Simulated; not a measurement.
# Ca on Nb(100): change of the work function, part 4 of 5

Wanted: Δφ(θ) for Ca/Nb(100), starting from the top site.

Plane-wave DFT, PBE, built-in PAW (the session's first sound run).

So far, work function, upper face (eV): step 2 (the clean slab) 3.60; step 3 (46 atoms, coverage 0.111 ML, cell 3x3) 2.84; step 4 (21 atoms, coverage 0.25 ML, cell 2x2) 2.59.

### 5. The covered slab, k-mesh 5×5×1, coverage 0.5 ML

System of this step: Ca/Nb(100). The cell holds 22 atoms: 20 Nb and 2 Ca. Cell: a = 6.600 Å, b = 6.600 Å, c = 28.007 Å, α = 90.0°, β = 90.0°, γ = 90.0°. Vacuum lies along c.

Another coverage, to see how the dipoles act on each other as their distance changes.

input.yaml

```yaml
crystal:
  lattice:
    - [6.6, 0.0, 0.0]
    - [0.0, 6.6, 0.0]
    - [0.0, 0.0, 28.0071945888]
  atoms:
    - { symbol: Nb, position: [0.0, 0.0, 0.3213460017] }
    - { symbol: Nb, position: [0.25, 0.25, 0.3802594354] }
    - { symbol: Nb, position: [0.0, 0.0, 0.4391526031] }
    - { symbol: Nb, position: [0.25, 0.25, 0.4996711904] }
    - { symbol: Nb, position: [0.0, 0.0, 0.551186751] }
    - { symbol: Nb, position: [0.0, 0.5, 0.3213460017] }
    - { symbol: Nb, position: [0.25, 0.75, 0.3802594354] }
    - { symbol: Nb, position: [0.0, 0.5, 0.4391526031] }
    - { symbol: Nb, position: [0.25, 0.75, 0.4996711904] }
    - { symbol: Nb, position: [0.0, 0.5, 0.551186751] }
    - { symbol: Nb, position: [0.5, 0.0, 0.3213460017] }
    - { symbol: Nb, position: [0.75, 0.25, 0.3802594354] }
    - { symbol: Nb, position: [0.5, 0.0, 0.4391526031] }
    - { symbol: Nb, position: [0.75, 0.25, 0.4996711904] }
    - { symbol: Nb, position: [0.5, 0.0, 0.551186751] }
    - { symbol: Nb, position: [0.5, 0.5, 0.3213460017] }
    - { symbol: Nb, position: [0.75, 0.75, 0.3802594354] }
    - { symbol: Nb, position: [0.5, 0.5, 0.4391526031] }
    - { symbol: Nb, position: [0.75, 0.75, 0.4996711904] }
    - { symbol: Nb, position: [0.5, 0.5, 0.551186751] }
    - { symbol: Ca, position: [0.0, 0.0, 0.6786539983] }
    - { symbol: Ca, position: [0.5, 0.5, 0.6786539983] }
kpoints:
  mp_grid: { grid: [5, 5, 1] }
hamiltonian:
  xc: pbe
scf:
  occupations: { method: fermi_dirac, width: 0.1 }
  convergence: { dr2_threshold: 1.0e-08 }
efield:
  axis: 3
  dipole_correction: true
  ramp_position: 0.97
  ramp_width: 0.06
relax:
  f_tol: 0.02
  max_steps: 60
  constraints: [{ sites: [0, 1, 5, 6, 10, 11, 15, 16] }]
output:
  bader: true
  dos: { projected: true, e_range: [-8, 4] }
  write_potential: true
  write_density: true
  volumetric_format: npy
```

Launch:

```bash
$ dft run input.yaml --threads 4 --pin off --max-ram 12288MiB --backend cpu --events-out ev --progress --plain --runs-dir out
```

Numbers of over 12 decimals in the logs are rounded to 6 here.

The log of the run:

```text
[...]
Crystal: 22 atoms, lattice volume = 1219.993 Å³
Basis set: ecut = 420 eV, 23805 PW (Γ), exchange–correlation on 90×90×384 points (8 copies of the dense FFT grid, shifted against one another)
Bands: 168, of which v1, the nominal top of the filled ones, is band 140 counted from 1 (139 counted from 0)
Symmetry: 16 space group operations
[...]
2     Nb      0.1357     0.0000
     3     Nb     -0.0040     0.0000
     4     Nb     -0.5476     0.0000
     5     Nb     -0.0904     0.0000
     6     Nb      0.0416     0.0000
     7     Nb      0.1063     0.0000
[...]
18     Nb     -0.0040     0.0000
    19     Nb     -0.5476     0.0000
    20     Ca      0.5653     0.0000
    21     Ca      0.5653     0.0000
  estimated error of the sums over rays = 7.8e-4 e
[key lines of the parts left out:]
SCF converged after 8 iterations
Free energy (F): -94666.127410 eV
Fermi energy:    3.744911 eV
Dipole field:    D = 0.034134 V/Å  (p = 0.230138 e·Å, saw-weighted, corrected)
Work function:   Φ+ = 2.7472 eV   Φ− = 3.7032 eV
```

Run time: 6.5 min. Hardware: 4 threads of Arm Neoverse V1, shared host; peak memory 4.3 GiB; 26 min of CPU time.

Step by step:

```tsv
step	energy less that of the first step (eV)	largest force component (eV/Å)
1	0.0000	0.5213
2	-0.1166	0.6951
3	-0.3906	0.3763
4	-0.5001	0.1544
5	-0.5347	0.1156
6	-0.5358	0.1222
7	-0.5377	0.0130
```

Forces are held to the 16 operations that the run works with; a distortion that breaks them can't arise in this run.

The atoms that moved most (Å):

```tsv
atom	dx	dy	dz	length
Ca21	0.000	0.000	-0.732	0.732
Ca22	0.000	0.000	-0.732	0.732
Nb15	0.000	0.000	0.153	0.153
Nb10	0.000	0.000	0.153	0.153
Nb5	0.000	0.000	-0.128	0.128
Nb20	0.000	0.000	-0.128	0.128
Nb9	0.000	0.000	-0.010	0.010
Nb4	0.000	0.000	-0.010	0.010
```

The relaxed structure:

```cif
data_structure
_symmetry_space_group_name_H-M 'P 1'
_symmetry_Int_Tables_number 1
_cell_length_a 6.6000
_cell_length_b 6.6000
_cell_length_c 28.0072
_cell_angle_alpha 90.000
_cell_angle_beta 90.000
_cell_angle_gamma 90.000
_cell_volume 1219.99
loop_
_atom_site_label
_atom_site_type_symbol
_atom_site_fract_x
_atom_site_fract_y
_atom_site_fract_z
_atom_site_occupancy
Nb1 Nb 0.00000 0.00000 0.32135 1
Nb2 Nb 0.25000 0.25000 0.38026 1
Nb3 Nb 0.00000 0.00000 0.43900 1
Nb4 Nb 0.25000 0.25000 0.49931 1
Nb5 Nb 0.00000 0.00000 0.54661 1
Nb6 Nb 0.00000 0.50000 0.32135 1
Nb7 Nb 0.25000 0.75000 0.38026 1
Nb8 Nb 0.00000 0.50000 0.43898 1
Nb9 Nb 0.25000 0.75000 0.49931 1
Nb10 Nb 0.00000 0.50000 0.55665 1
Nb11 Nb 0.50000 0.00000 0.32135 1
Nb12 Nb 0.75000 0.25000 0.38026 1
Nb13 Nb 0.50000 0.00000 0.43898 1
Nb14 Nb 0.75000 0.25000 0.49931 1
Nb15 Nb 0.50000 0.00000 0.55665 1
Nb16 Nb 0.50000 0.50000 0.32135 1
Nb17 Nb 0.75000 0.75000 0.38026 1
Nb18 Nb 0.50000 0.50000 0.43900 1
Nb19 Nb 0.75000 0.75000 0.49931 1
Nb20 Nb 0.50000 0.50000 0.54661 1
Ca21 Ca 0.00000 0.00000 0.65254 1
Ca22 Ca 0.50000 0.50000 0.65254 1
```

Running mean over 1.65 Å of the planar mean; the ramp of the sawtooth is left out. The electron's electrostatic potential energy less the Fermi level by z:

```tsv
z (Å)	electron's electrostatic potential energy less the Fermi level (eV)
4	3.70
5	3.69
6	3.59
7	2.83
8	-2.84
9	-10.6
10	-11.0
11	-11.0
12	-11.1
13	-10.7
14	-11.7
15	-12.5
16	-7.15
17	-0.0259
18	-2.62
19	-1.59
20	1.71
21	2.55
22	2.71
23	2.74
24	2.75
```

The relaxation took 7 steps and lowered the energy by 0.54 eV; the largest force on the free atoms ends at 0.013 eV/Å.

The covered face has 2.75 eV, -0.85 eV against the clean one; the bare back face has moved by -0.02 eV, a measure of how thin the slab is.

### 6. Work function against coverage

This step: plane-wave DFT, PBE, built-in PAW; work function against coverage.

The runs are now put side by side.

Numbers from this step:

* work function of the clean face: 3.596 eV
* largest change of the work function: -1.003 eV

Work function of the covered face against coverage:

```tsv
coverage (adsorbates/nm²)	work function of the covered face (eV)
0.00	3.60
1.02	2.84
2.30	2.59
4.59	2.75
```

The dipole per adsorbate comes from the change of the cell's dipole. Coverage, by row:

```tsv
coverage (1/nm²)	coverage (ML)	work function (eV)	change (eV)	dipole per adsorbate, positive end outwards (debye)	mean height of the added atoms over the highest substrate atom (Å)
1.02	0.1111	2.842	-0.754	1.965	2.853
2.296	0.25	2.593	-1.003	1.149	2.717
4.591	0.5	2.747	-0.8487	0.476	2.686
```

### 7. The 0.25 ML cell at another level of theory, cutoff 420 eV, functional RPBE

This step: plane-wave DFT, RPBE, built-in PAW.

System of this step: Ca/Nb(100). The cell holds 21 atoms: 20 Nb and 1 Ca. Its edges and angles: a = 6.600 Å, b = 6.600 Å, c = 28.007 Å, α = 90.0°, β = 90.0°, γ = 90.0°. Vacuum lies along c.

The geometry is kept and the functional is RPBE.

input.yaml

```yaml
crystal:
  lattice:
    - [6.6, 0.0, 0.0]
    - [0.0, 6.6, 0.0]
    - [0.0, 0.0, 28.0071945888]
  atoms:
    - { symbol: Nb, position: [0.0, 0.0, 0.3213460017] }
    - { symbol: Nb, position: [0.25, 0.25, 0.3802594354] }
    - { symbol: Nb, position: [0.0, 0.0, 0.4382504045] }
    - { symbol: Nb, position: [0.2522648113, 0.2522648113, 0.4996727356] }
    - { symbol: Nb, position: [0.0, 0.0, 0.5462044251] }
    - { symbol: Nb, position: [0.0, 0.5, 0.3213460017] }
    - { symbol: Nb, position: [0.25, 0.75, 0.3802594354] }
    - { symbol: Nb, position: [0.0, 0.5, 0.439252458] }
    - { symbol: Nb, position: [0.2522648113, 0.7477351887, 0.4996727356] }
    - { symbol: Nb, position: [0.0, 0.5, 0.5535027422] }
    - { symbol: Nb, position: [0.5, 0.0, 0.3213460017] }
    - { symbol: Nb, position: [0.75, 0.25, 0.3802594354] }
    - { symbol: Nb, position: [0.5, 0.0, 0.439252458] }
    - { symbol: Nb, position: [0.7477351887, 0.2522648113, 0.4996727356] }
    - { symbol: Nb, position: [0.5, 0.0, 0.5535027422] }
    - { symbol: Nb, position: [0.5, 0.5, 0.3213460017] }
    - { symbol: Nb, position: [0.75, 0.75, 0.3802594354] }
    - { symbol: Nb, position: [0.5, 0.5, 0.4399308136] }
    - { symbol: Nb, position: [0.7477351887, 0.7477351887, 0.4996727356] }
    - { symbol: Nb, position: [0.5, 0.5, 0.5528582686] }
    - { symbol: Ca, position: [0.0, 0.0, 0.6504985813] }
kpoints:
  mp_grid: { grid: [5, 5, 1] }
hamiltonian:
  xc: rpbe
scf:
  occupations: { method: fermi_dirac, width: 0.1 }
  convergence: { dr2_threshold: 1.0e-08 }
efield:
  axis: 3
  dipole_correction: true
  ramp_position: 0.97
  ramp_width: 0.06
output:
  write_potential: true
  write_density: true
  volumetric_format: npy
```

The log of the run:

```text
[...]
Crystal: 21 atoms, lattice volume = 1219.993 Å³
Basis set: ecut = 420 eV, 23805 PW (Γ)
Bands: 162, of which v1, the nominal top of the filled ones, is band 135 counted from 1 (134 counted from 0)
Symmetry: 8 space group operations
[...]
k-points: 6 of 25
[...]
SCF iter   1: F=—  HF=-92992.819097 eV  |F-HF|=—  |Δ(HF+E_count)|=         —  Δρ=7.52e-3  dr2=1.44e1  ethr=1.77e-3  p=0.407 e·Å  D=6.03e-2 V/Å  ΔV_dip=-1.69 eV  dr2_dipole=4.68e0  V_vac-E_F(+/−)=2.30/3.98 eV  ⟨swp⟩=15.8  Hψ=5432  notcnv=0
[...]
SCF iter  10: F=-92992.490731 eV  HF=-92992.490731 eV  |F-HF|=1.05e-8  |Δ(HF+E_count)|=   3.34e-8  Δρ=6.12e-7  dr2=7.96e-9  ethr=3.70e-12  p=0.254 e·Å  D=3.76e-2 V/Å  ΔV_dip=-1.05 eV  dr2_dipole=7.64e-11  V_vac-E_F(+/−)=2.51/3.57 eV  ⟨swp⟩=10.0  Hψ=3364  notcnv=0
SCF 1 converged in 10 iterations: F = -92992.490731 eV  dr2 = 7.96e-9
[...]
SCF converged after 10 iterations
Free energy (F): -92992.490731 eV
[...]
Internal energy: -92991.617411 eV  (E = F + TS)
E sigma→0 (E₀):  -92992.054071 eV
Entropy (-TS):   -0.873320 eV (-41.587 meV/atom)
Fermi energy:    3.597523 eV
Dipole field:    D = 0.037631 V/Å  (p = 0.253714 e·Å, saw-weighted, corrected)
Work function:   Φ+ = 2.5120 eV   Φ− = 3.5660 eV
[...]
--- Band table (eV; the first three rows and the last of 6) ---
  k-point 0: bands = [... 131 lower, 3.7201, 3.7201, 3.7874, 3.7874, 3.8576, 3.9730, 3.9730, 4.0067, ... 23 higher]
  k-point 1: bands = [... 131 lower, 3.5121, 3.5573, 3.5771, 3.6525, 3.6840, 3.9805, 4.0231, 4.0277, ... 23 higher]
  k-point 2: bands = [... 131 lower, 3.4140, 3.5317, 3.5845, 3.5903, 3.6158, 3.6852, 3.6905, 3.8981, ... 23 higher]
  k-point 5: bands = [... 131 lower, 2.9223, 3.0098, 3.0855, 3.0902, 3.3305, 3.4614, 3.7301, 3.7906, ... 23 higher]
```

It took 67 s on 4 threads; peak memory 3.9 GiB.

Reading the cycles: dr2 is the Hartree energy of the density residual (eV), the measure of convergence; HF is the Harris–Foulkes estimate of the energy, which meets the free energy F at convergence.

This step gave:

| Property | Result |
| --- | --- |
| energy at zero smearing | -92992.0541 eV |
| work function, upper face | 2.512 eV |
| work function, lower face | 3.566 eV |
| dipole along the normal | 0.2537 e·Å |
| step between the vacuum levels | -1.054 eV |

The work function comes to 2.51 eV, -0.08 eV from the first level.

### 8. The 0.25 ML cell at another level of theory, cutoff 1115.67 eV, functional PBE

This step: plane-wave DFT, PBE, norm-conserving.

The geometry is kept and the functional is PBE; other changes against the main runs: norm-conserving files and cutoff 420 → 1115.67.

Changes to input.yaml since step 7:

```diff
@@ -30,3 +30,4 @@
 hamiltonian:
-  xc: rpbe
+  xc: pbe
+  pseudopotentials: { kind: nc }
 scf:
```

The log of the run:

```text
[...]
Crystal: 21 atoms, lattice volume = 1219.993 Å³
Basis set: ecut = 1115.666836 eV, 103133 PW (Γ)
Bands: 162, of which v1, the nominal top of the filled ones, is band 135 counted from 1 (134 counted from 0)
Symmetry: 8 space group operations
[...]
k-points: 6 of 25
[...]
SCF iter   1: F=—  HF=-37190.715526 eV  |F-HF|=—  |Δ(HF+E_count)|=         —  Δρ=5.52e-2  dr2=3.07e2  ethr=3.10e-3  p=-0.000 e·Å  D=-1.30e-8 V/Å  ΔV_dip=0.00 eV  dr2_dipole=2.84e-3  V_vac-E_F(+/−)=6.43/6.43 eV  ⟨swp⟩=14.3  Hψ=6212  notcnv=0
[...]
SCF iter  16: F=-37163.883857 eV  HF=-37163.883857 eV  |F-HF|=4.23e-9  |Δ(HF+E_count)|=   6.42e-9  Δρ=3.24e-7  dr2=4.83e-9  ethr=3.70e-12  p=0.271 e·Å  D=4.02e-2 V/Å  ΔV_dip=-1.13 eV  dr2_dipole=4.76e-10  V_vac-E_F(+/−)=2.59/3.72 eV  ⟨swp⟩=30.8  Hψ=7485  notcnv=0
SCF 1 converged in 16 iterations: F = -37163.883857 eV  dr2 = 4.83e-9
[...]
SCF converged after 16 iterations
Free energy (F): -37163.883857 eV
[...]
Internal energy: -37163.007975 eV  (E = F + TS)
E sigma→0 (E₀):  -37163.445916 eV
Entropy (-TS):   -0.875882 eV (-41.709 meV/atom)
Fermi energy:    3.556763 eV
Dipole field:    D = 0.040235 V/Å  (p = 0.271269 e·Å, saw-weighted, corrected)
Work function:   Φ+ = 2.5920 eV   Φ− = 3.7189 eV
[...]
--- Band table (eV; the first three rows and the last of 6) ---
  k-point 0: bands = [... 131 lower, 3.6806, 3.6806, 3.7461, 3.7461, 3.8162, 3.9336, 3.9336, 3.9661, ... 23 higher]
  k-point 1: bands = [... 131 lower, 3.4732, 3.5138, 3.5354, 3.6135, 3.6399, 3.9408, 3.9831, 3.9891, ... 23 higher]
  k-point 2: bands = [... 131 lower, 3.3782, 3.4967, 3.5434, 3.5515, 3.5786, 3.6446, 3.6503, 3.8598, ... 23 higher]
  k-point 5: bands = [... 131 lower, 2.8875, 2.9702, 3.0504, 3.0528, 3.2890, 3.4184, 3.6855, 3.7459, ... 23 higher]
```

It took 12 min on 4 threads; peak memory 9.7 GiB.

Numbers from this step:

- energy at zero smearing: -37163.4459 eV
- work function, upper face: 2.592 eV
- work function, lower face: 3.719 eV
- dipole along the normal: 0.2713 e·Å
- step between the vacuum levels: -1.127 eV

The work function comes to 2.59 eV, -0.00 eV from the first level.

### 9. The 0.25 ML cell at another level of theory, cutoff 420 eV, functional PBEsol

This step: plane-wave DFT, PBEsol, built-in PAW.

The geometry is kept and the functional is PBEsol.

Changes to input.yaml since step 8:

```diff
@@ -30,4 +30,3 @@
 hamiltonian:
-  xc: pbe
-  pseudopotentials: { kind: nc }
+  xc: pbesol
 scf:
```

The log of the run:

```text
[...]
Crystal: 21 atoms, lattice volume = 1219.993 Å³
Basis set: ecut = 420 eV, 23805 PW (Γ)
Bands: 162, of which v1, the nominal top of the filled ones, is band 135 counted from 1 (134 counted from 0)
Symmetry: 8 space group operations
[...]
k-points: 6 of 25
[...]
k-point 0: bands = [... 131 lower, 3.5388, 3.5388, 3.6046, 3.6046, 3.6754, 3.7930, 3.7930, 3.8197, ... 23 higher]
  k-point 1: bands = [... 131 lower, 3.3309, 3.3713, 3.3938, 3.4696, 3.4977, 3.7999, 3.8389, 3.8457, ... 23 higher]
  k-point 2: bands = [... 131 lower, 3.2346, 3.3559, 3.3991, 3.4069, 3.4375, 3.5037, 3.5060, 3.7186, ... 23 higher]
  k-point 5: bands = [... 131 lower, 2.7428, 2.8269, 2.9047, 2.9085, 3.1456, 3.2788, 3.5412, 3.6007, ... 23 higher]
[key lines of the parts left out:]
SCF converged after 11 iterations
Free energy (F): -91687.851833 eV
Fermi energy:    3.413630 eV
Dipole field:    D = 0.042719 V/Å  (p = 0.288019 e·Å, saw-weighted, corrected)
Work function:   Φ+ = 2.6050 eV   Φ− = 3.8014 eV
```

Wall time 67 s (4 threads); peak memory 3.9 GiB; 4.4 min of CPU time.

The work function comes to 2.60 eV, +0.01 eV from the first level.

### 10. The series together

Times are for 4 threads of Arm Neoverse V1, shared host. Results by setting:

```tsv
no.	functional	work function, upper face (eV)	dipole along the normal (e·Å)	time	memory (GiB)
1	rpbe	2.512	0.2537	67 s	3.9
2	pbe	2.592	0.2713	12 min	9.7
3	pbesol	2.605	0.2880	67 s	3.9
```

### 11. Varying the input

This step: plane-wave DFT, PBE, built-in PAW.

System of this step: Ca/Nb(100). The cell holds 22 atoms: 20 Nb and 2 Ca. Cell: a = 6.600 Å, b = 6.600 Å, c = 28.007 Å, α = 90.0°, β = 90.0°, γ = 90.0°. Vacuum lies along c.

An input spoilt on purpose, to show how the run answers: it repeats the earlier run at 0.5 ML with efield.ramp_width from 0.06 to 0.9, and scf.max_iter set to 75.

input.yaml

```yaml
crystal:
  lattice:
    - [6.6, 0.0, 0.0]
    - [0.0, 6.6, 0.0]
    - [0.0, 0.0, 28.0071945888]
  atoms:
    - { symbol: Nb, position: [0.0, 0.0, 0.3213460017] }
    - { symbol: Nb, position: [0.25, 0.25, 0.3802594354] }
    - { symbol: Nb, position: [0.0, 0.0, 0.4391526031] }
    - { symbol: Nb, position: [0.25, 0.25, 0.4996711904] }
    - { symbol: Nb, position: [0.0, 0.0, 0.551186751] }
    - { symbol: Nb, position: [0.0, 0.5, 0.3213460017] }
    - { symbol: Nb, position: [0.25, 0.75, 0.3802594354] }
    - { symbol: Nb, position: [0.0, 0.5, 0.4391526031] }
    - { symbol: Nb, position: [0.25, 0.75, 0.4996711904] }
    - { symbol: Nb, position: [0.0, 0.5, 0.551186751] }
    - { symbol: Nb, position: [0.5, 0.0, 0.3213460017] }
    - { symbol: Nb, position: [0.75, 0.25, 0.3802594354] }
    - { symbol: Nb, position: [0.5, 0.0, 0.4391526031] }
    - { symbol: Nb, position: [0.75, 0.25, 0.4996711904] }
    - { symbol: Nb, position: [0.5, 0.0, 0.551186751] }
    - { symbol: Nb, position: [0.5, 0.5, 0.3213460017] }
    - { symbol: Nb, position: [0.75, 0.75, 0.3802594354] }
    - { symbol: Nb, position: [0.5, 0.5, 0.4391526031] }
    - { symbol: Nb, position: [0.75, 0.75, 0.4996711904] }
    - { symbol: Nb, position: [0.5, 0.5, 0.551186751] }
    - { symbol: Ca, position: [0.0, 0.0, 0.6786539983] }
    - { symbol: Ca, position: [0.5, 0.5, 0.6786539983] }
kpoints:
  mp_grid: { grid: [5, 5, 1] }
hamiltonian:
  xc: pbe
scf:
  occupations: { method: fermi_dirac, width: 0.1 }
  convergence: { dr2_threshold: 1.0e-08 }
  max_iter: 75
efield:
  axis: 3
  dipole_correction: true
  ramp_position: 0.97
  ramp_width: 0.9
relax:
  f_tol: 0.02
  max_steps: 60
  constraints: [{ sites: [0, 1, 5, 6, 10, 11, 15, 16] }]
output:
  bader: true
  dos: { projected: true, e_range: [-8, 4] }
  write_potential: true
  write_density: true
  volumetric_format: npy
```

The log of the run:

```text
The last accepted step is kept in <dir> (removed where the run ends without a failure and the disk answers)
Engine: dft, aarch64-unknown-linux-gnu
Pseudopotentials: kind: paw
Pseudopotential: Nb, paw, valence charge 13, recommended cutoff 420 eV (normal), Nb.paw
Pseudopotential: Ca, paw, valence charge 10, recommended cutoff 420 eV (normal), Ca.paw
Functional definition: PBE
  parameter kappa = 0.804
  parameter beta = 0.066725
  exchange = pbe_x(kappa = kappa, mu = beta*pi^2/3)
  correlation = pbe_c(beta = beta)
Crystal: 22 atoms, lattice volume = 1219.993 Å³
Basis set: ecut = 420 eV, 23805 PW (Γ), exchange–correlation on 90×90×384 points (8 copies of the dense FFT grid, shifted against one another)
Bands: 168, of which v1, the nominal top of the filled ones, is band 140 counted from 1 (139 counted from 0)
Symmetry: 16 space group operations
Space group: P4mm (ITA 99), of the structure as read, at distance tolerance 1.1e-4 Å
k-points: 6 of 25
Non-local potential: Nb, projectors of the file, l = 0: 3, l = 1: 2, l = 2: 2, l = 3: 1
Non-local potential: Ca, projectors of the file, l = 0: 3, l = 1: 2, l = 2: 2
PAW form: soft (Blöchl's): semilocal exchange-correlation on the pseudo side does not see the compensation charge
PAW one-centre angular grid: Nb, 590 points (default); XC on 64 Gauss nodes
PAW one-centre angular grid: Ca, 110 points (default); XC on 64 Gauss nodes
Initial density: superposition of atomic densities (neutral atoms: chi_scale 0, normalization atom), corrected by the library's trained network
Initial wavefunctions: pseudopotential atomic-orbital guess
Functional: x = pbe(κ = 0.804, μ = 0.219515), c = pbe(β = 0.066725)
Error: efield: ion 0 (Nb) at fractional coordinate 0.3213 along the field axis lies inside the sawtooth ramp with 2 of the planes that the density is read on at each end, [0.9596, 0.8804] — the ramp must sit in vacuum (an ion there feels the fictitious reversed slope); set or move the ramp (efield.ramp_position / ramp_width) or move the geometry
```

Elapsed: 0.39 s, on 4 threads; peak memory 1 GiB.

The program refused the input before any cycle.

The program's message: “Error: efield: ion 0 (Nb) at fractional coordinate 0.3213 along the field axis lies inside the sawtooth ramp with 2 of the planes that the density is read on at each end, [0.9596, 0.8804] — the ramp m …”

The fault put into the input: a ramp so wide that it reaches the atoms.

(Continued in part 5 of 5.)

[Logs are printed without paths, hosts, clocks, repeated set-up lines and the standing remarks that a program may print on its own settings, such as how far it seeks lower states.]

[Hosts, paths, dates, database ids (printed as entryN), source tags and the programs' standing remarks are cut or masked in the printed files.]

[Maps of the electrostatic potential energy from the program leave out the sawtooth potential of an applied field or a dipole correction, so their vacuum need not be flat; planar profiles and work functions include it.]
